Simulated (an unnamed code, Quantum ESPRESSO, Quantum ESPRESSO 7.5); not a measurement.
# honeycomb SbBi, layer by layer

Wanted: polarisability and band edges of honeycomb SbBi, layer by layer.

Main program and level: Quantum ESPRESSO 7.5; plane-wave DFT, PBE, GBRV ultrasoft pseudopotentials (geometry by the unnamed code with PAW datasets; geometry under PBE and PBE-D3(BJ)).

## Step 1: Set-up

The cell holds 2 atoms: 1 Bi and 1 Sb. Its edges and angles: a = 4.240 Å, b = 4.240 Å, c = 18.690 Å, α = 90.0°, β = 90.0°, γ = 120.0°. It derives from SbBi. Vacuum lies along c.

This sheet is a model structure: its symmetry is held, and its stability is not tested here.

## Step 2: Geometry from the unnamed code, 1 layer

The geometry comes first, from a plane-wave PAW code, so that the later runs on this slab share one structure.

input.yaml reads:

```yaml
crystal:
  lattice:
    - [4.24, 0.0, 0.0]
    - [-2.12, 3.671947712, 0.0]
    - [0.0, 0.0, 18.69]
  atoms:
    - { symbol: Bi, position: [0.6666666667, 0.3333333333, 0.454788657] }
    - { symbol: Sb, position: [0.3333333333, 0.6666666667, 0.545211343] }
kpoints:
  mp_grid: { grid: [6, 6, 1] }
hamiltonian:
  xc: pbe
scf:
  occupations: { method: fermi_dirac, width: 0.05 }
  convergence: { dr2_threshold: 1.0e-08 }
efield:
  axis: 3
  dipole_correction: true
  ramp_position: 0.97
  ramp_width: 0.04
relax:
  f_tol: 0.01
  cell: { fix: [c, alpha, beta] }
output:
  write_potential: true
  write_density: true
  volumetric_format: npy
```

On the command line:

```sh
$ dft run input.yaml --threads 4 --pin off --max-ram 8192MiB --backend cpu --events-out ev --progress --plain --runs-dir out
```

Numbers of over 12 decimals in the logs are rounded to 6 here.

What it wrote:

```text
Warning: relax.cell: scf.convergence.dr2_threshold = 1e-8 eV is looser than the 2e-10 eV advised for a relaxation that steers and ends on the stress (1e-10 eV for each atom of the cell: 2). What an SCF threshold leaves in a stress goes as its square root, and in the free energy as the threshold itself, and one threshold admits the most on a small cell: [figures from the program's tests cut] Set scf.convergence.dr2_threshold to 2e-10 eV or tighter. The threshold is an SCF's pass mark: one that does not reach it within its budget of iterations ends unconverged, or closes short of it on a stop that the run arms, and scf.convergence.dr2_threshold's page says what that costs each kind of run
Engine: dft, aarch64-unknown-linux-gnu
Pseudopotentials: kind: paw
Pseudopotential: Bi, paw, valence charge 15, recommended cutoff 420 eV (normal), Bi.paw
Pseudopotential: Sb, paw, valence charge 15, recommended cutoff 420 eV (normal), Sb.paw
Functional definition: PBE
  parameter kappa = 0.804
  parameter beta = 0.066725
  exchange = pbe_x(kappa = kappa, mu = beta*pi^2/3)
  correlation = pbe_c(beta = beta)
Crystal: 2 atoms, lattice volume = 290.986 Å³
Basis set: ecut = 420 eV, 5661 PW (Γ), exchange–correlation on 60×60×250 points (8 copies of the dense FFT grid, shifted against one another)
Bands: 19, of which v1, the nominal top of the filled ones, is band 15 counted from 1 (14 counted from 0)
Symmetry: 6 space group operations
Space group: P3m1 (ITA 156), of the structure as read, at distance tolerance 6.6e-5 Å
k-points: 7 of 36 (time reversal used)
Non-local potential: Bi, projectors of the file, l = 0: 2, l = 1: 2, l = 2: 2, l = 3: 2
Non-local potential: Sb, projectors of the file, l = 0: 2, l = 1: 2, l = 2: 2, l = 3: 2
PAW form: soft (Blöchl's): semilocal exchange-correlation on the pseudo side does not see the compensation charge
PAW one-centre angular grid: Bi, 590 points (default); XC on 64 Gauss nodes
PAW one-centre angular grid: Sb, 590 points (default); XC on 64 Gauss nodes
Initial density: superposition of atomic densities (neutral atoms: chi_scale 0, normalization atom), corrected by the library's trained network
Initial wavefunctions: pseudopotential atomic-orbital guess
Functional: x = pbe(κ = 0.804, μ = 0.219515), c = pbe(β = 0.066725)
SCF iter   1: F=—  HF=-18880.814478 eV  |F-HF|=—  |Δ(HF+E_count)|=         —  Δρ=8.69e-4  dr2=1.84e-2  ethr=1.77e-3  p=-0.020 e·Å  D=-1.23e-2 V/Å  ΔV_dip=0.23 eV  dr2_dipole=6.37e-3  V_vac-E_F(+/−)=4.17/3.94 eV  ⟨swp⟩=7.9  Hψ=802  notcnv=0
efield: sawtooth ramp at fractional position 0.9700 (set: `efield.ramp_position`, or a place that a band, a saddle search or an elastic batch's reference lends), width 0.0400; the density the first Hamiltonian is built on has a dipole p = -0.020 e·Å; the dipole correction subtracts the counter field D = -1.23e-2 V/Å, which shifts the + side's vacuum level by +0.23 eV against the − side's; the planar-averaged density in the ramp window peaks in size at 1.2e-5 e/Å³
preconditioner: auto → Resta (q_TF=auto, 1.868 Å⁻¹)  ε∞=1.8  [insulator: Δε(μ)=1.001 eV  Ē_g=7.925 eV  σ=0.050 eV  W_gap=1.00  n_scr=40 (ndim 8)  ℏωp=6.9 eV  f_vac=0.691  D(μ)=0.00/eV (n_scr^D=0)  ε∞_Penn≈1.8  vacuum switching on, ρ_ref=4.6e-3 e/Å³]
SCF iter   2: F=—  HF=-18880.821086 eV  |F-HF|=—  |Δ(HF+E_count)|=   6.61e-3  Δρ=1.58e-3  dr2=6.64e-2  ethr=6.12e-5  p=-0.063 e·Å  D=-3.91e-2 V/Å  ΔV_dip=0.73 eV  dr2_dipole=1.41e-2  V_vac-E_F(+/−)=4.37/3.64 eV  ⟨swp⟩=4.0  Hψ=343  notcnv=0
SCF iter   3: F=—  HF=-18880.813491 eV  |F-HF|=—  |Δ(HF+E_count)|=   7.59e-3  Δρ=3.46e-4  dr2=1.32e-3  ethr=6.12e-5  p=-0.040 e·Å  D=-2.47e-2 V/Å  ΔV_dip=0.46 eV  dr2_dipole=4.05e-4  V_vac-E_F(+/−)=4.23/3.76 eV  ⟨swp⟩=3.0  Hψ=185  notcnv=0
SCF iter   4: F=—  HF=-18880.813929 eV  |F-HF|=—  |Δ(HF+E_count)|=   4.38e-4  Δρ=1.40e-4  dr2=6.18e-5  ethr=4.42e-6  p=-0.049 e·Å  D=-3.03e-2 V/Å  ΔV_dip=0.57 eV  dr2_dipole=1.15e-6  V_vac-E_F(+/−)=4.24/3.68 eV  ⟨swp⟩=3.1  Hψ=267  notcnv=0
SCF iter   5: F=—  HF=-18880.813940 eV  |F-HF|=—  |Δ(HF+E_count)|=   1.09e-5  Δρ=4.93e-5  dr2=8.88e-6  ethr=2.06e-7  p=-0.049 e·Å  D=-3.07e-2 V/Å  ΔV_dip=0.57 eV  dr2_dipole=2.52e-8  V_vac-E_F(+/−)=4.25/3.67 eV  ⟨swp⟩=2.0  Hψ=246  notcnv=0
SCF iter   6: F=—  HF=-18880.813812 eV  |F-HF|=—  |Δ(HF+E_count)|=   1.28e-4  Δρ=1.15e-5  dr2=5.20e-7  ethr=2.96e-8  p=-0.049 e·Å  D=-3.07e-2 V/Å  ΔV_dip=0.57 eV  dr2_dipole=2.13e-8  V_vac-E_F(+/−)=4.25/3.67 eV  ⟨swp⟩=2.0  Hψ=239  notcnv=0
SCF iter   7: F=—  HF=-18880.813812 eV  |F-HF|=—  |Δ(HF+E_count)|=   3.79e-7  Δρ=3.69e-6  dr2=6.99e-8  ethr=1.73e-9  p=-0.049 e·Å  D=-3.07e-2 V/Å  ΔV_dip=0.57 eV  dr2_dipole=3.21e-10  V_vac-E_F(+/−)=4.25/3.67 eV  ⟨swp⟩=2.0  Hψ=239  notcnv=0
SCF iter   8: F=-18880.813812 eV  HF=-18880.813812 eV  |F-HF|=7.97e-9  |Δ(HF+E_count)|=   4.23e-8  Δρ=9.16e-7  dr2=2.05e-9  ethr=3.33e-11  p=-0.049 e·Å  D=-3.07e-2 V/Å  ΔV_dip=0.57 eV  dr2_dipole=1.32e-13  V_vac-E_F(+/−)=4.25/3.67 eV  ⟨swp⟩=10.1  Hψ=910  notcnv=0
SCF 1 converged in 8 iterations: F = -18880.813812 eV  dr2 = 2.05e-9
  greatest PAW one-centre occupation: 0.996 electrons in one spin orbital (limit 2), on the Sb atom at site 1 (counted from 0), in its partial waves of l = 2
relax step   1: F+E_penalty+E_count = -18880.81381212 eV  Δ(F+E_penalty+E_count) = +0.000e0 eV  max|allowed force component| = 1.071e-1 eV/Å  Δτ_max = 0.0000 Å  P = -0.040 GPa  Ω = 290.986 Å³  fix = [c, alpha, beta]  reactions: c -0.100 GPa  (8 SCF iters, accepted)
Crystal: 2 atoms, lattice volume = 292.413 Å³
Basis set: ecut = 420 eV, 5685 PW (Γ), exchange–correlation on 60×60×250 points (8 copies of the dense FFT grid, shifted against one another)
Initial density: handed on by an earlier stage of this run
Initial wavefunctions: those handed on with the density
iter 1 solved again at ethr=5.02e-6 eV; its pass at ethr=3.10e-3 eV (dr2=1.51e-3 eV) is discarded
SCF iter   1: F=—  HF=-18880.812415 eV  |F-HF|=—  |Δ(HF+E_count)|=         —  Δρ=5.45e-4  dr2=1.60e-3  ethr=5.02e-6  p=-0.050 e·Å  D=-3.07e-2 V/Å  ΔV_dip=0.57 eV  dr2_dipole=8.53e-6  V_vac-E_F(+/−)=4.34/3.76 eV  ⟨swp⟩=3.0  Hψ=882  notcnv=0
[...]
SCF iter   4: F=—  HF=-18880.814741 eV  |F-HF|=—  |Δ(HF+E_count)|=   3.62e-5  Δρ=5.43e-5  dr2=1.46e-5  ethr=4.10e-7  p=-0.049 e·Å  D=-3.07e-2 V/Å  ΔV_dip=0.57 eV  dr2_dipole=2.51e-6  V_vac-E_F(+/−)=4.30/3.73 eV  ⟨swp⟩=2.0  Hψ=147  notcnv=0
SCF iter   5: F=—  HF=-18880.814744 eV  |F-HF|=—  |Δ(HF+E_count)|=   2.65e-6  Δρ=7.98e-6  dr2=1.82e-7  ethr=4.85e-8  p=-0.050 e·Å  D=-3.09e-2 V/Å  ΔV_dip=0.58 eV  dr2_dipole=1.13e-9  V_vac-E_F(+/−)=4.30/3.72 eV  ⟨swp⟩=1.6  Hψ=137  notcnv=0
SCF iter   6: F=—  HF=-18880.814609 eV  |F-HF|=—  |Δ(HF+E_count)|=   1.35e-4  Δρ=1.90e-6  dr2=1.19e-8  ethr=6.08e-10  p=-0.050 e·Å  D=-3.09e-2 V/Å  ΔV_dip=0.58 eV  dr2_dipole=1.18e-9  V_vac-E_F(+/−)=4.30/3.72 eV  ⟨swp⟩=3.0  Hψ=258  notcnv=0
SCF iter   7: F=-18880.814609 eV  HF=-18880.814609 eV  |F-HF|=2.26e-10  |Δ(HF+E_count)|=   4.91e-9  Δρ=2.80e-7  dr2=3.18e-10  ethr=3.33e-11  p=-0.050 e·Å  D=-3.09e-2 V/Å  ΔV_dip=0.58 eV  dr2_dipole=1.70e-12  V_vac-E_F(+/−)=4.30/3.72 eV  ⟨swp⟩=9.1  Hψ=826  notcnv=0
SCF 3 converged in 7 iterations: F = -18880.814609 eV  dr2 = 3.18e-10
relax step   3: F+E_penalty+E_count = -18880.81460944 eV  Δ(F+E_penalty+E_count) = -7.973e-4 eV  max|allowed force component| = 1.802e-3 eV/Å  Δτ_max = 0.0079 Å  P = +0.008 GPa  Ω = 291.789 Å³  energy of the carried Pulay correction = -3.415e-5 eV  fix = [c, alpha, beta]  reactions: c +0.002 GPa  (7 SCF iters, accepted)
Initial wavefunctions: pseudopotential atomic-orbital guess (no wavefunctions were taken with the density)
iter 1 solved again at ethr=5.33e-7 eV; its pass at ethr=3.10e-3 eV (dr2=1.60e-4 eV) is discarded
SCF iter   1: F=—  HF=-18880.814686 eV  |F-HF|=—  |Δ(HF+E_count)|=         —  Δρ=8.94e-6  dr2=1.17e-8  ethr=5.33e-7  p=-0.050 e·Å  D=-3.09e-2 V/Å  ΔV_dip=0.58 eV  dr2_dipole=2.23e-12  V_vac-E_F(+/−)=4.30/3.72 eV  ⟨swp⟩=3.4  Hψ=1152  notcnv=0
efield: sawtooth ramp at fractional position 0.9700 (set: `efield.ramp_position`, or a place that a band, a saddle search or an elastic batch's reference lends), width 0.0400; the density the first Hamiltonian is built on has a dipole p = -0.050 e·Å; the dipole correction subtracts the counter field D = -3.09e-2 V/Å, which shifts the + side's vacuum level by +0.58 eV against the − side's; the planar-averaged density in the ramp window peaks in size at 4.4e-7 e/Å³
eigensolver tolerance schedule: the retry pair's looser diagonalisation over-reported the residual by 13630.71 of it (diagonalisation noise at an unbounded share of the residual, at the tolerance the schedule requests for it); recorded, not acted on — ethr = c·dr2/N_el stays at c = 1.0e-1
preconditioner: auto → Resta (q_TF=auto, 1.867 Å⁻¹)  ε∞=1.8  [insulator: Δε(μ)=0.975 eV  Ē_g=7.921 eV  σ=0.050 eV  W_gap=1.00  n_scr=40 (ndim 8)  ℏωp=6.9 eV  f_vac=0.690  D(μ)=0.00/eV (n_scr^D=0)  ε∞_Penn≈1.8  vacuum switching on, ρ_ref=4.6e-3 e/Å³]
SCF iter   2: F=—  HF=-18880.814604 eV  |F-HF|=—  |Δ(HF+E_count)|=   8.23e-5  Δρ=4.52e-6  dr2=5.11e-9  ethr=3.33e-11  p=-0.050 e·Å  D=-3.09e-2 V/Å  ΔV_dip=0.58 eV  dr2_dipole=1.72e-10  V_vac-E_F(+/−)=4.30/3.72 eV  ⟨swp⟩=10.7  Hψ=1252  notcnv=0
iter 3 met the thresholds in force, and the SCF goes on: an eigenvalue changes by 3.24 meV, over its tolerance of 3.16 meV (output.eigenvalues, Limitations)
SCF iter   3: F=-18880.814638 eV  HF=-18880.814619 eV  |F-HF|=1.85e-5  |Δ(HF+E_count)|=   1.50e-5  Δρ=2.98e-6  dr2=2.82e-9  ethr=1.70e-11  p=-0.050 e·Å  D=-3.09e-2 V/Å  ΔV_dip=0.58 eV  dr2_dipole=4.63e-10  V_vac-E_F(+/−)=4.30/3.72 eV  ⟨swp⟩=8.4  Hψ=924  notcnv=0
SCF iter   4: F=-18880.814638 eV  HF=-18880.814631 eV  |F-HF|=6.19e-6  |Δ(HF+E_count)|=   1.23e-5  Δρ=1.49e-6  dr2=6.21e-9  ethr=9.41e-12  p=-0.050 e·Å  D=-3.09e-2 V/Å  ΔV_dip=0.58 eV  dr2_dipole=1.56e-9  V_vac-E_F(+/−)=4.30/3.72 eV  ⟨swp⟩=7.9  Hψ=903  notcnv=0
SCF 4 converged in 4 iterations: F = -18880.814638 eV  dr2 = 6.21e-9
relax step   4: F+E_penalty+E_count = -18880.81463763 eV  Δ(F+E_penalty+E_count) = -2.818e-5 eV  max|allowed force component| = 1.789e-3 eV/Å  Δτ_max = 0.0000 Å  P = +0.008 GPa  Ω = 291.789 Å³  fix = [c, alpha, beta]  reactions: c +0.002 GPa  stress off target by 1.17e-2 GPa on what of the cell is left free  SCF on the basis re-selected at this cell (its energy is not comparable with the rows above)  (4 SCF iters)
basis re-selected at this cell: Δ(F+E_penalty+E_count) = -2.818e-5 eV, ΔP = -0.000 GPa vs the last step (what re-selecting the basis moved, of the pressure what is left beyond the Pulay correction that the steps carried, after the strain that the cell walked since its last selection, with what the two solves' SCF thresholds leave and, on support functions, any second-order correction that the steps lacked; it is no m [...]
WARN: The input density's exchange-correlation potential varies sharply where the density is thin. Do not read a vacuum level from v_tot or v_xc, or from such a field of the output density. On a cell that repeats whose density bears no net charge and no dipole along the vacuum's axis use v_es (v_loc + v_h of the components); under efield.dipole_correction with no amplitude use v_es + v_field, which holds any external [...]
SCF converged after 4 iterations
an eigenvalue changed by more than its tolerance at an iteration that met the thresholds in force, so the SCF went on 1 time: the last check found none over its tolerance
Free energy (F): -18880.814638 eV
Harris-Foulkes:  -18880.814631 eV  (|F-HF|=6.19e-6)
Internal energy: -18880.814632 eV  (E = F + TS)
E sigma→0 (E₀):  -18880.814635 eV
Entropy (-TS):   -0.000005 eV (-0.003 meV/atom)
Fermi energy:    -0.876837 eV
Dipole field:    D = -0.030917 V/Å  (p = -0.049854 e·Å, saw-weighted, corrected)
Work function:   Φ+ = 4.3003 eV   Φ− = 3.7225 eV
Levels:          The Fermi level and band energies are counted from a zero that moves with the ramp; work functions are not
--- Per-component energies (eV) ---
  E_band       = -596.176802
  E_kinetic    = 508.252095
  E_local      = -14168.115997  (includes V_loc(G=0)·N_el)
  E_nonlocal   = 921.285766
  E_hartree    = 6580.572185
  E_xc         = -288.327355
  E_vxc        = -238.528081  (∫ρ·V_xc dr)
  E_paw        = -15238.524145  (= ΣΔE_a)
  E_vpaw       = -780.389010  (= ΣTr[D̂ρ^β])
  E_aug_tail   = -0.000438  (compensation charges beyond the density's cutoff)
  E_efield     = 0.000771  (sawtooth field / dipole correction)
  E_vefield    = 0.174890  (∫n·V_field dr)
  E_ewald      = 2804.042486
  E_smearing   = -0.000005  (= −TS)
  E_closure    = 0.000000  (closes the sum)
  Σ components = -18880.814638   (vs F -18880.814638, Δ=0.00e0)
--- Forces (eV/Å), atoms counted from 1 ---
  atom   1  Bi    -0.00000000     0.00000000    -0.00178228
  atom   2  Sb     0.00000000    -0.00000000     0.00179477
  max |Σ_I F_I| component: 1.25e-5 eV/Å
--- Stress (GPa, compression-positive) ---
        0.011703      -0.000000       0.000000
       -0.000000       0.011703       0.000000
        0.000000       0.000000       0.001571
  P = ⅓ Tr σ = 0.0083 GPa (0.083 kbar)
--- Band table (eV; the first three rows and the last of 7) ---
  k-point 0: bands = [... 11 lower, -8.5168, -1.9979, -1.3790, -1.3790, -0.4036, 1.3065, 1.3065, 2.5067]
  k-point 1: bands = [... 11 lower, -8.5879, -3.0814, -1.9425, -1.8842, 0.1296, 1.4584, 1.7310, 2.8551]
  k-point 2: bands = [... 11 lower, -9.0448, -4.2360, -2.5701, -2.3433, -0.2085, 1.5410, 2.0201, 3.5253]
  k-point 6: bands = [... 11 lower, -9.7623, -4.6424, -3.2915, -3.1498, 0.1401, 1.9403, 1.9661, 4.9717]
--- Relaxed structure (3 steps of the walk, 2 accepted, 1 SCFs on fresh bases) ---
  F+E_penalty+E_count = -18880.81463763 eV   max|allowed force component| = 1.789e-3 eV/Å   (the final SCF, on the basis selected at the relaxed cell)
  cell:  # Å, volume = 291.7887 Å³
    - [4.245846, 0.0, 0]
    - [-2.122923, 3.677011, 0]
    - [0, 0, 18.69]
  atoms:
    - { symbol: Bi, position: [0.666667, 0.333333, 0.455209] }
    - { symbol: Sb, position: [0.333333, 0.666667, 0.544791] }
```

Wall time 4.9 s (4 threads of Arm Neoverse V1, shared host); peak memory 0.54 GiB.

Step by step:

```
step  energy less that of the first step (eV)  largest force component (eV/Å)  pressure (GPa)  volume (Å³)
   1                                   0.0000                          0.1071           -0.04       290.99
   2                                   0.0021                          0.2157            0.12       292.41
   3                                  -0.0008                          0.0018            0.01       291.79
  4*                                  -0.0008                          0.0018            0.01       291.79
```

Relaxation steps marked * repeat the geometry before them on a plane-wave basis chosen anew for their cell, so energy and pressure can jump there. Relaxation step 2 was tried and not accepted.

```
cell as run  before  after  change
      a (Å)   4.240  4.246  +0.1 %
      b (Å)   4.240  4.246  +0.1 %
```

Final coordinates:

```xyz
2
Lattice="4.2458 0.0000 0.0000 -2.1229 3.6770 0.0000 0.0000 0.0000 18.6900" Properties=species:S:1:pos:R:3
Bi    2.1229    1.2257    8.5079
Sb    0.0000    2.4513   10.1821
```

Numbers from this step:

- free energy: -18880.8146 eV
- Fermi energy: -0.8768 eV
- gap by band count: 0.9754 eV
- symmetry operations: 6
- dipole along the normal: -0.04985 e·Å
- vacuum level at the upper face over a Fermi level inside the gap: 4.300 eV
- vacuum level at the lower face over a Fermi level inside the gap: 3.723 eV

(Continued in part 2 of 8.)

[Logs are printed without paths, hosts, clocks, repeated set-up lines and the standing remarks that a program may print on its own settings, such as how far it seeks lower states.]

[Hosts, paths, dates, database ids (printed as entryN), source tags and the programs' standing remarks are cut or masked in the printed files.]

[Maps of the electrostatic potential energy from the unnamed code leave out the sawtooth potential of an applied field or a dipole correction, so their vacuum need not be flat; planar profiles and work functions include it.]
